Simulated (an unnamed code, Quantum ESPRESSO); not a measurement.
# Calculated records

```
Evanescent states of CaF2, fluorite type, lattice constant set to 5.39 Å
1.0
     3.81131    0.00000    0.00000
     0.00000    3.81131    0.00000
     0.00000    0.00000    5.39000
Ca F
2 4
Direct
  0.00000 0.00000 0.00000
  0.50000 0.50000 0.50000
  0.50000 0.00000 0.25000
  0.00000 0.50000 0.25000
  0.50000 0.00000 0.75000
  0.00000 0.50000 0.75000
# method: plane-wave DFT, LDA, GBRV ultrasoft pseudopotentials (and 2 further levels or steps)
# program: Quantum ESPRESSO 7.5 and the unnamed code
# settings of one run: cutoff 40 Ry, fixed occupations, nbnd 28, SCF threshold 1.00e-9 Ry, gbrv-lda-1.5 potentials, 6×6×6 k-mesh
# notes: A semilocal gap is too small, often by a third to a half and by more in narrow-gap crystals, so real barriers decay faster.
# gap on the SCF mesh: 7.14 eV
# smallest κ at mid-gap among the four k points, at the zone centre: 0.507 Å⁻¹
# peak of the smallest κ in the stop band at the zone centre: 0.507 Å⁻¹
# peak of the smallest κ in the stop band at (1/2, 0): 0.702 Å⁻¹
# peak of the smallest κ in the stop band at (1/2, 1/2): 0.859 Å⁻¹
# peak of the smallest κ in the stop band at (1/4, 0): 0.599 Å⁻¹
# energy of the peak at the zone centre, over the highest filled level: 3.36 eV
# peak at the zone centre by the unnamed code: 0.509 Å⁻¹
```

Wall times in the study that this comes from, which may hold more runs than are used here (LDA, CaF2, 6 atoms), on shared hosts:

| program | run | k-mesh | cutoff | hardware | wall time |
| --- | --- | --- | --- | --- | --- |
| unnamed code | SCF and transmission | 6×6×6 | 420 eV | 2 threads of Arm Neoverse V2 | 19 s |

Each time is that of one step. Some steps read the files of earlier runs, which need not all be listed here.

[Logs are printed without paths, hosts, clocks, repeated set-up lines and the standing remarks that a program may print on its own settings, such as how far it seeks lower states.]

[Hosts, paths, dates, database ids (printed as entryN), source tags and the programs' standing remarks are cut or masked in the printed files.]

[Maps of the electrostatic potential energy from the unnamed code leave out the sawtooth potential of an applied field or a dipole correction, so their vacuum need not be flat; planar profiles and work functions include it.]
